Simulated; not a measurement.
# Calculated records

```xyz
14
Lattice="3.633 0.000 0.000 -1.816 3.146 0.000 0.000 0.000 40.858" Properties=species:S:1:pos:R:3 subject="TaSi2As4 bilayer (AB) in a perpendicular field" method="plane-wave DFT, PBE-D3(BJ), built-in PAW (and 1 further level or step)" program="unnamed code" settings_of_one_run="cutoff 420 eV, 18×18×1 k-mesh, Fermi-Dirac occupations, smearing width 0.02585 eV, 2 layers, stack TaSi2As4 bilayer (AB), PAW set soft 2" cost="8 runs, 37 min in all on 4 threads of Arm Neoverse V1, shared host (the runs of this entry)" notes="The program’s warnings: xc potential rough in thin density. The first relaxation ran with spin and lost its moment, and the later runs have none; other magnetic states were not tried. Spin-orbit coupling is left out, which matters for the bands of elements this heavy. The outer anions sit over the metal atoms, one of several polytypes of such layers and not the lowest for every compound." gap_without_field="none" work_function_upper_face="4.94 eV" equivalent_conductor_thickness_atoms_held="24.9 Å"
As    0.000    0.000    9.000
Si    0.000    2.097   10.100
As    0.000    2.097   12.444
Ta    0.000    0.000   13.983
As    0.000    2.097   15.515
Si    0.000    2.097   17.858
As    0.000    0.000   18.958
As    0.000    2.097   21.901
Si    1.816    1.049   22.998
As    1.816    1.049   25.343
Ta    0.000    2.097   26.876
As    1.816    1.049   28.414
Si    1.816    1.049   30.758
As    0.000    2.097   31.858
```

[Logs are printed without paths, hosts, clocks, repeated set-up lines and the standing remarks that a program may print on its own settings, such as how far it seeks lower states.]

[Hosts, paths, dates, database ids (printed as entryN), source tags and the programs' standing remarks are cut or masked in the printed files.]

[Maps of the electrostatic potential energy from the program leave out the sawtooth potential of an applied field or a dipole correction, so their vacuum need not be flat; planar profiles and work functions include it.]
